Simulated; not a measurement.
# What InAs (model cell, started as layered BN type) distorts into, part 2 of 2

Aim: this structure of InAs (model cell, started as layered BN type) is to be tested for unstable modes, and one is followed downhill.

DFT r2SCAN, scalar-relativistic, plane waves, PAW; PAW set soft_1.

So far. Step 4 (The mode frozen in, largest atomic shift 0.22 Å): The run ends at a pressure of 1.16 GPa, with forces up to 0.18 eV/Å. Step 5 (Energy along the mode, all amplitudes (two of the runs …): The lowest of the steps tried is at 0.22 Å, 47.5 meV/atom below the parent; the bottom of the well need not coincide with a step.

The structure was built from a prototype and need not be the compound's stable phase.

### 6. Relaxing from the distorted cell

Starting from the lowest point found, all atoms and the cell are let go, so that strain and other modes of the same symmetry can join in.

input.yaml reads:

```yaml
crystal:
  lattice:
    - [4.5991165228, 0.0, 0.0]
    - [-2.2995582614, 3.9829517437, 0.0]
    - [0.0, 0.0, 6.0160170848]
  atoms:
    - { symbol: In, position: [0.3333333333, 0.6666666667, 0.2261377904] }
    - { symbol: In, position: [0.6666666667, 0.3333333333, 0.7261377904] }
    - { symbol: As, position: [0.6666666667, 0.3333333333, 0.2865690451] }
    - { symbol: As, position: [0.3333333333, 0.6666666667, 0.7865690451] }
kpoints:
  mp_grid: { grid: [12, 12, 6] }
hamiltonian:
  xc: r2scan
  pseudopotentials: { kind: paw, paw: { folder: soft_1 } }
scf:
  occupations: { method: methfessel_paxton, width: 0.2 }
output:
  forces: true
  stress: true
  eigenvalues: true
relax:
  adjacent_minimum: "off"
  f_tol: 0.002
  max_steps: 120
  cell: { stress_tol: 0.03 }
```

Launch:

```console
> dft run input.yaml --threads 4 --pin off --max-ram 10240MiB --backend cpu --events-out ev --progress --plain --runs-dir out
```

Numbers of over 12 decimals in the logs are rounded to 6 here.

Output:

```text
[...]
Crystal: 4 atoms, lattice volume = 110.202 Å³
Basis set: ecut = 500 eV, 2787 PW (Γ), exchange–correlation on 144×144×180 points (64 copies of the dense FFT grid, shifted against one another)
Bands: 34, of which v1, the nominal top of the filled ones, is band 28 counted from 1 (27 counted from 0)
Symmetry: 12 space group operations
[...]
k-points: 76 of 864 (time reversal used)
[...]
SCF iter   7: F=-20953.609079 eV  HF=-20953.609079 eV  |F-HF|=6.96e-8  |Δ(HF+E_count)|=   1.17e-6  S|Δr|=    0.00e0  Δρ=8.19e-6  dr2=6.89e-8  dr2_τ=1.26e-9  ethr=1.79e-10  ⟨swp⟩=6.1  Hψ=13375  notcnv=0
SCF 1 converged in 7 iterations: F = -20953.609079 eV  dr2 = 6.89e-8
[...]
relax step   1: F+E_penalty+E_count = -20953.60907870 eV  Δ(F+E_penalty+E_count) = +0.000e0 eV  max|allowed force component| = 1.751e-1 eV/Å  Δτ_max = 0.0000 Å  P = +1.165 GPa  Ω = 110.202 Å³  (7 SCF iters, dr2 threshold 1.00e-7 eV, accepted)
Crystal: 4 atoms, lattice volume = 112.879 Å³
Basis set: ecut = 500 eV, 2861 PW (Γ), exchange–correlation on 144×144×180 points (64 copies of the dense FFT grid, shifted against one another)
[...]
SCF iter   8: F=-20953.935814 eV  HF=-20953.935814 eV  |F-HF|=3.27e-8  |Δ(HF+E_count)|=   3.63e-7  S|Δr|=    0.00e0  Δρ=9.50e-6  dr2=1.47e-7  dr2_τ=1.32e-9  ethr=7.14e-10  ⟨swp⟩=5.3  Hψ=10688  notcnv=0
SCF 2 converged in 8 iterations: F = -20953.935814 eV  dr2 = 1.47e-7
relax step   2: F+E_penalty+E_count = -20953.93581422 eV  Δ(F+E_penalty+E_count) = -3.267e-1 eV  max|allowed force component| = 4.054e-1 eV/Å  Δτ_max = 0.0513 Å  P = +0.072 GPa  Ω = 112.879 Å³  energy of the carried Pulay correction = -1.861e-4 eV  (8 SCF iters, dr2 threshold 4.00e-7 eV, accepted)
Crystal: 4 atoms, lattice volume = 113.112 Å³
Basis set: ecut = 500 eV, 2863 PW (Γ), exchange–correlation on 144×144×180 points (64 copies of the dense FFT grid, shifted against one another)
[...]
SCF iter   8: F=-20954.274877 eV  HF=-20954.274877 eV  |F-HF|=2.67e-7  |Δ(HF+E_count)|=   1.70e-6  S|Δr|=    0.00e0  Δρ=1.53e-5  dr2=2.84e-7  dr2_τ=4.04e-9  ethr=7.14e-10  ⟨swp⟩=7.0  Hψ=12971  notcnv=0
SCF 3 converged in 8 iterations: F = -20954.274877 eV  dr2 = 2.84e-7
relax step   3: F+E_penalty+E_count = -20954.27487740 eV  Δ(F+E_penalty+E_count) = -3.391e-1 eV  max|allowed force component| = 1.109e-1 eV/Å  Δτ_max = 0.0932 Å  P = +0.589 GPa  Ω = 113.112 Å³  energy of the carried Pulay correction = -2.021e-4 eV  (8 SCF iters, dr2 threshold 4.00e-7 eV, accepted)
[...]
relax step   4: F+E_penalty+E_count = -20954.44220679 eV  Δ(F+E_penalty+E_count) = -1.673e-1 eV  max|allowed force component| = 8.627e-2 eV/Å  Δτ_max = 0.0382 Å  P = +0.365 GPa  Ω = 113.334 Å³  energy of the carried Pulay correction = -2.173e-4 eV  (8 SCF iters, dr2 threshold 4.00e-7 eV, accepted)
[...]
relax step   5: F+E_penalty+E_count = -20954.46739105 eV  Δ(F+E_penalty+E_count) = -2.518e-2 eV  max|allowed force component| = 4.171e-3 eV/Å  Δτ_max = 0.0122 Å  P = +0.046 GPa  Ω = 113.857 Å³  energy of the carried Pulay correction = -2.530e-4 eV  (7 SCF iters, dr2 threshold 4.00e-7 eV, accepted)
[...]
relax step   6: F+E_penalty+E_count = -20954.46756307 eV  Δ(F+E_penalty+E_count) = -1.720e-4 eV  max|allowed force component| = 1.658e-3 eV/Å  Δτ_max = 0.0014 Å  P = -0.005 GPa  Ω = 113.953 Å³  energy of the carried Pulay correction = -2.595e-4 eV  (4 SCF iters, dr2 threshold 1.21e-7 eV, accepted)
Basis set: ecut = 500 eV, 2875 PW (Γ), exchange–correlation on 128×128×216 points (64 copies of the dense FFT grid, shifted against one another)
[...]
SCF iter   7: F=-20954.468833 eV  HF=-20954.468833 eV  |F-HF|=1.09e-11  |Δ(HF+E_count)|=  8.37e-11  S|Δr|=    0.00e0  Δρ=6.26e-8  dr2=6.53e-12  dr2_τ=1.50e-13  ethr=1.00e-12  ⟨swp⟩=5.9  Hψ=10881  notcnv=0
SCF 7 converged in 7 iterations: F = -20954.468833 eV  dr2 = 6.53e-12
relax step   7: F+E_penalty+E_count = -20954.46883267 eV  Δ(F+E_penalty+E_count) = -1.270e-3 eV  max|allowed force component| = 1.780e-3 eV/Å  Δτ_max = 0.0000 Å  P = +0.000 GPa  Ω = 113.953 Å³  stress off target by 6.61e-3 GPa  SCF on the basis re-selected at this cell (its energy is not comparable with the rows above)  (7 SCF iters)
basis re-selected at this cell: Δ(F+E_penalty+E_count) = -1.270e-3 eV, ΔP = +0.005 GPa vs the last step (what re-selecting the basis moved, of the pressure what is left beyond the Pulay correction that the steps carried, after the strain that the cell walked since its last selection, with what the two solves' SCF thresholds leave and, on support functions, any second-order correction that the steps lacked; it is no measure of the basis error at this ecutwfc). The dense FFT grid was sized anew with the basis: this SCF ran on 32×32×54 points, the steps before it on 36×36×45, so part of this shift can come from that change (see relax.cell in the input reference). [rest of the remark cut]
SCF converged after 7 iterations
[...]
Free energy (F): -20954.468833 eV
[...]
Internal energy: -20954.469838 eV  (E = F + TS)
E sigma→0 (E₀):  -20954.469084 eV
Entropy (-TS):   0.001006 eV (0.251 meV/atom)
Fermi energy:    7.138990 eV
Step filling:    the computed levels leave a gap of 0.1337 eV = 0.7 smearing widths at the electron count; against every level under it full and every level over it empty, smearing changes F+E_penalty+E_count by +0.373 meV and its σ→0 estimate by +0.122 meV
[...]
--- Forces (eV/Å), atoms counted from 1 ---
  atom   1  In     0.00000000    -0.00000000     0.00177986
  atom   2  In     0.00000000     0.00000000     0.00177986
  atom   3  As    -0.00000000     0.00000000    -0.00178058
  atom   4  As    -0.00000000    -0.00000000    -0.00178058
  max |Σ_I F_I| component: 1.44e-6 eV/Å
--- Stress (GPa, compression-positive) ---
       -0.002849       0.000000       0.000000
        0.000000      -0.002849       0.000000
       -0.000000       0.000000       0.006610
  P = ⅓ Tr σ = 0.0003 GPa (0.003 kbar)
--- Band table (eV; the first three rows and the last of 76) ---
  k-point 0: bands = [... 24 lower, 6.0657, 6.9710, 7.0999, 7.0999, 7.2336, 8.1341, 11.2016, 11.2016, ... 2 higher]
  k-point 1: bands = [... 24 lower, 6.1232, 6.1232, 7.0144, 7.0144, 8.2036, 8.2062, 11.2824, 11.2824, ... 2 higher]
  k-point 2: bands = [... 24 lower, 6.2869, 6.2869, 6.7965, 6.7965, 8.4104, 8.7689, 11.5108, 11.5108, ... 2 higher]
  k-point 75: bands = [... 24 lower, 3.9184, 3.9184, 5.6225, 5.6225, 9.5615, 9.5615, 11.9823, 11.9823, ... 2 higher]
--- Relaxed structure (6 steps of the walk, 6 accepted, 1 SCFs on fresh bases) ---
  F+E_penalty+E_count = -20954.46883267 eV   max|allowed force component| = 1.780e-3 eV/Å   (the final SCF, on the basis selected at the relaxed cell)
  cell:  # Å, volume = 113.9532 Å³
    - [4.309724, 0, 0]
    - [-2.154862, 3.732331, 8.44959605621046e-18]
    - [0, 1.2762623678322088e-17, 7.084298]
  atoms:
    - { symbol: In, position: [0.333333, 0.666667, 0.193500] }
    - { symbol: In, position: [0.666667, 0.333333, 0.693500] }
    - { symbol: As, position: [0.666667, 0.333333, 0.319207] }
    - { symbol: As, position: [0.333333, 0.666667, 0.819207] }
```

Run time: 73 s. Hardware: 4 threads of Intel Xeon Platinum 8375C at 2.90GHz (Ice Lake), shared host; peak memory 1 GiB.

Relaxation path:

| step | energy less that of the first step (eV) | largest force component (eV/Å) | pressure (GPa) | volume (Å³) |
| --- | --- | --- | --- | --- |
| 1 | 0.0000 | 0.1751 | 1.16 | 110.20 |
| 2 | -0.3267 | 0.4054 | 0.07 | 112.88 |
| 3 | -0.6658 | 0.1109 | 0.59 | 113.11 |
| 4 | -0.8331 | 0.0863 | 0.37 | 113.33 |
| 5 | -0.8583 | 0.0042 | 0.05 | 113.86 |
| 6 | -0.8585 | 0.0017 | -0.01 | 113.95 |
| 7* | -0.8598 | 0.0018 | 0.00 | 113.95 |

Relaxation steps marked * repeat the geometry before them on a plane-wave basis chosen anew for their cell, so energy and pressure can jump there.

Forces are held to the 12 operations that the run works with; a distortion that breaks them can't arise in this run.

| cell as run | before | after | change |
| --- | --- | --- | --- |
| a (Å) | 4.599 | 4.310 | -6.3 % |
| b (Å) | 4.599 | 4.310 | -6.3 % |
| c (Å) | 6.016 | 7.084 | +17.8 % |
| volume (Å³/atom) | 27.55 | 28.49 | +3.4 % |

The atoms that moved most (Å, as changes of fractional coordinates times the final cell):

| atom | dx | dy | dz | length |
| --- | --- | --- | --- | --- |
| As4 | 0.000 | 0.000 | 0.231 | 0.231 |
| In2 | 0.000 | 0.000 | -0.231 | 0.231 |
| In1 | 0.000 | 0.000 | -0.231 | 0.231 |
| As3 | 0.000 | 0.000 | 0.231 | 0.231 |

Final coordinates:

```cif
data_structure
_symmetry_space_group_name_H-M 'P 1'
_symmetry_Int_Tables_number 1
_cell_length_a 4.3097
_cell_length_b 4.3097
_cell_length_c 7.0843
_cell_angle_alpha 90.000
_cell_angle_beta 90.000
_cell_angle_gamma 120.000
_cell_volume 113.95
loop_
_atom_site_label
_atom_site_type_symbol
_atom_site_fract_x
_atom_site_fract_y
_atom_site_fract_z
_atom_site_occupancy
In1 In 0.33333 0.66667 0.19350 1
In2 In 0.66667 0.33333 0.69350 1
As3 As 0.66667 0.33333 0.31921 1
As4 As 0.33333 0.66667 0.81921 1
```

This step gave:

| Quantity | Value |
| --- | --- |
| pressure | 3.04e-4 GPa |
| volume per atom | 28.49 Å³ |
| gap on the k-mesh | 0.1337 eV |

The distorted start has space group P6_3mc; the relaxation ends in P6_3mc.

### 7. The new phase in its own primitive cell

The relaxed structure is symmetrised, reduced to its primitive cell and relaxed tightly, as its phonons need.

input.yaml, the sections that differ from step 6:

```yaml
crystal:
  lattice:
    - [4.3097244667, 0.0, 0.0]
    - [-2.1548622334, 3.7323308715, 0.0]
    - [0.0, 0.0, 7.0842983109]
  atoms:
    - { symbol: In, position: [0.3333333333, 0.6666666667, 0.1935001365] }
    - { symbol: In, position: [0.6666666667, 0.3333333333, 0.6935001365] }
    - { symbol: As, position: [0.6666666667, 0.3333333333, 0.319206699] }
    - { symbol: As, position: [0.3333333333, 0.6666666667, 0.819206699] }
kpoints:
  mp_grid: { grid: [9, 9, 6] }
relax:
  adjacent_minimum: "off"
  f_tol: 0.001
  max_steps: 60
  cell: { stress_tol: 0.01 }
# hamiltonian, scf, output: as in step 6
```

Output:

```text
[...]
Crystal: 4 atoms, lattice volume = 113.953 Å³
Basis set: ecut = 500 eV, 2875 PW (Γ), exchange–correlation on 128×128×216 points (64 copies of the dense FFT grid, shifted against one another)
Bands: 34, of which v1, the nominal top of the filled ones, is band 28 counted from 1 (27 counted from 0)
Symmetry: 12 space group operations
[...]
--- Relaxed structure (3 steps of the walk, 3 accepted, 1 SCFs on fresh bases) ---
[...]
cell:  # Å, volume = 113.9493 Å³
    - [4.309776, 2.886786967190409e-11, 0]
    - [-2.154888, 3.732376, 0]
    - [0.0, 0, 7.083887]
  atoms:
    - { symbol: In, position: [0.333333, 0.666667, 0.193525] }
    - { symbol: In, position: [0.666667, 0.333333, 0.693525] }
    - { symbol: As, position: [0.666667, 0.333333, 0.319181] }
    - { symbol: As, position: [0.333333, 0.666667, 0.819181] }
[key lines of the parts left out:]
SCF converged after 4 iterations
Free energy (F): -20954.467532 eV
Fermi energy:    7.142512 eV
P = ⅓ Tr σ = 0.0000 GPa (0.000 kbar)
```

The job ended after 25 s (4 threads; peak memory 0.96 GiB; 95 s of CPU time).

Little changed from the start: no atom moved by 0.005 Å and no cell edge by 0.1 %.

This step gave:

```
pressure           : 4.20e-6 GPa
gap on the k-mesh  : 0.1344 eV
direct gap on mesh : 0.1344 eV
```

The largest force component left is 0.0068 meV/Å and the pressure is 0.000 GPa, within the tolerances set. The cell now holds 28.49 Å³/atom.

### 8. Modes of the new phase, k-mesh 9×9×6

A relaxed structure may still be a saddle point, so its zone-centre modes are computed. No field response is asked.

input.yaml, the sections that differ from step 7:

```yaml
crystal:
  lattice:
    - [4.3097762043, 0.0, 0.0]
    - [-2.1548881022, 3.7323756776, 0.0]
    - [0.0, 0.0, 7.083887208]
  atoms:
    - { symbol: In, position: [0.3333333333, 0.6666666667, 0.1935253651] }
    - { symbol: In, position: [0.6666666667, 0.3333333333, 0.6935253651] }
    - { symbol: As, position: [0.6666666667, 0.3333333333, 0.3191814704] }
    - { symbol: As, position: [0.3333333333, 0.6666666667, 0.8191814704] }
output:
  eigenvalues: true
phonons:
  method: dfpt
# kpoints, hamiltonian, scf: as in step 7
# relax: removed
```

Output:

```text
[...]
Crystal: 4 atoms, lattice volume = 113.949 Å³
Basis set: ecut = 500 eV, 2875 PW (Γ), exchange–correlation on 160×160×270 points (125 copies of the dense FFT grid, shifted against one another)
Bands: 34, of which v1, the nominal top of the filled ones, is band 28 counted from 1 (27 counted from 0)
Symmetry: 12 space group operations
k-points: 140 of 486 (irreducible under 2 space group operations, time reversal used)
[...]
SCF iter  13: F=-20954.467533 eV  HF=-20954.467533 eV  |F-HF|=7.28e-12  |Δ(HF+E_count)|=  6.91e-11  S|Δr|=    0.00e0  Δρ=7.83e-8  dr2=6.95e-12  dr2_τ=7.61e-14  ethr=1.00e-12  ⟨swp⟩=4.0  Hψ=22959  notcnv=0
[...]
SCF 1 converged in 13 iterations: F = -20954.467533 eV  dr2 = 6.95e-12
[...]
SCF converged after 13 iterations
[...]
Free energy (F): -20954.467533 eV
[...]
Internal energy: -20954.468526 eV  (E = F + TS)
E sigma→0 (E₀):  -20954.467781 eV
Entropy (-TS):   0.000993 eV (0.248 meV/atom)
Fermi energy:    7.142512 eV
[...]
--- Band table (eV; the first three rows and the last of 140) ---
  k-point 0: bands = [... 24 lower, 6.0660, 6.9725, 7.1003, 7.1003, 7.2346, 8.1335, 11.2021, 11.2021, ... 2 higher]
  k-point 1: bands = [... 24 lower, 6.1236, 6.1236, 7.0148, 7.0148, 8.2046, 8.2056, 11.2827, 11.2827, ... 2 higher]
  k-point 2: bands = [... 24 lower, 6.2873, 6.2873, 6.7969, 6.7969, 8.4100, 8.7694, 11.5111, 11.5111, ... 2 higher]
  k-point 139: bands = [... 24 lower, 4.6502, 4.6502, 5.3777, 5.3777, 9.7918, 9.7918, 11.6632, 11.6632, ... 2 higher]
[...]
ASR residual: 1.179e-4 → 0.000e0 eV/Å²; symmetrization residual: 7.126e-5 eV/Å²
  ASR residual per site (eV/Å²): 1.18e-4 1.18e-4 6.89e-5 6.89e-5
[...]
non-analytic LO–TO correction: not included (Born effective charges unavailable; polar crystals: no LO–TO splitting at Γ)
```

Elapsed: 3.8 min, on 4 threads; peak memory 3.7 GiB.

Numbers from this step:

| Property | Result |
| --- | --- |
| sum-rule residual before enforcement | 1.18e-4 eV/Å² |
| point group | 6mm |
| highest optical mode at the zone centre (no LO-TO term) | 211.8 cm⁻¹ |
| lowest optical zone-centre mode | 42.03 cm⁻¹ |

Patterns of degenerate modes are one choice out of their space. The modes at Γ (shares of kinetic energy by element, %):

| mode | frequency (cm⁻¹) | symmetry | In % | As % |
| --- | --- | --- | --- | --- |
| 1 | 0.0 | acoustic | 61 | 39 |
| 2 | 0.0 | acoustic | 61 | 39 |
| 3 | 0.0 | acoustic | 61 | 39 |
| 4 | 42.0 | E2 | 64 | 36 |
| 5 | 42.0 | E2 | 64 | 36 |
| 6 | 151.4 | B1 | 89 | 11 |
| 7 | 205.1 | B1 | 11 | 89 |
| 8 | 206.0 | E2 | 36 | 64 |
| 9 | 206.0 | E2 | 36 | 64 |
| 10 | 208.6 | A1 | 39 | 61 |
| 11 | 211.8 | E1 | 39 | 61 |
| 12 | 211.8 | E1 | 39 | 61 |

Displacements in mode 5 (42.0 cm⁻¹), the largest set to 1:
```
In1  0.00  1.00  0.00
In2  0.00 -1.00  0.00
As3  0.00  0.92  0.00
As4  0.00 -0.92  0.00
```

Displacements in mode 7 (205.1 cm⁻¹), the largest set to 1:
```
In1  0.00  0.00 -0.29
In2  0.00  0.00  0.29
As3  0.00  0.00 -1.00
As4  0.00  0.00  1.00
```

Before it was imposed, the acoustic sum rule was missed by 1.2e-4 eV/Å². Small misses are needed for a sound result but don't prove that mesh and cutoff are converged. The lowest optical mode is real, 42.0 cm⁻¹.

### 9. Outcome

```
unstable mode of the parent                                                      : q = (0, 0, 0), 121i cm⁻¹
depth at the lowest point sampled                                                : 47.5 meV/atom
largest atomic shift at that point                                               : 0.22 Å
space group reached (within 0.01 Å)                                              : P6_3mc
energy gained over the parent (first relaxation, on the mesh of the frozen mode) : 262 meV/atom
volume per atom, phase reached                                                   : 28.5 Å³
gap on the k-mesh, phase reached                                                 : 0.134 eV
lowest optical zone-centre mode, phase reached                                   : 42.0 cm⁻¹
highest optical mode at the zone centre (no LO-TO term), phase reached           : 212 cm⁻¹
```

In words: Along this mode the structure falls into P6_3mc, 262 meV/atom below the parent. At the parent's cell the well is 47.47 meV/atom deep on the steps tried, with its lowest point at a shift of 0.22 Å. Relaxing atoms and cell changes the gain by +214.94 meV/atom against the lowest step (energies at zero smearing). Most of the total comes from this relaxation. The new phase has no imaginary mode at the zone centre of its cell; other wavevectors were not checked. Of the 2 patterns followed to their end from this parent, this one reaches the lowest energy. Each path keeps the symmetry of its pattern, so a lower phase may lie along a pattern not tried. The q mesh is too sparse to interpolate, so only the solved wavevectors are given. Where the functional closes the gap at Γ, the partly filled states at that one point of a Γ-centred mesh soften the zone-centre modes by up to a few per cent. With no gap, or one that is small against the smearing, the frequencies hang on the k mesh and the smearing, most of all near Kohn anomalies. A phonon run warned that its eigensolver left some bands unconverged in a pass. The starting cell was built on a prototype and not taken from a measurement, so the phase need not exist.

[Logs are printed without paths, hosts, clocks, repeated set-up lines and the standing remarks that a program may print on its own settings, such as how far it seeks lower states.]

[Hosts, paths, dates, database ids (printed as entryN), source tags and the programs' standing remarks are cut or masked in the printed files.]
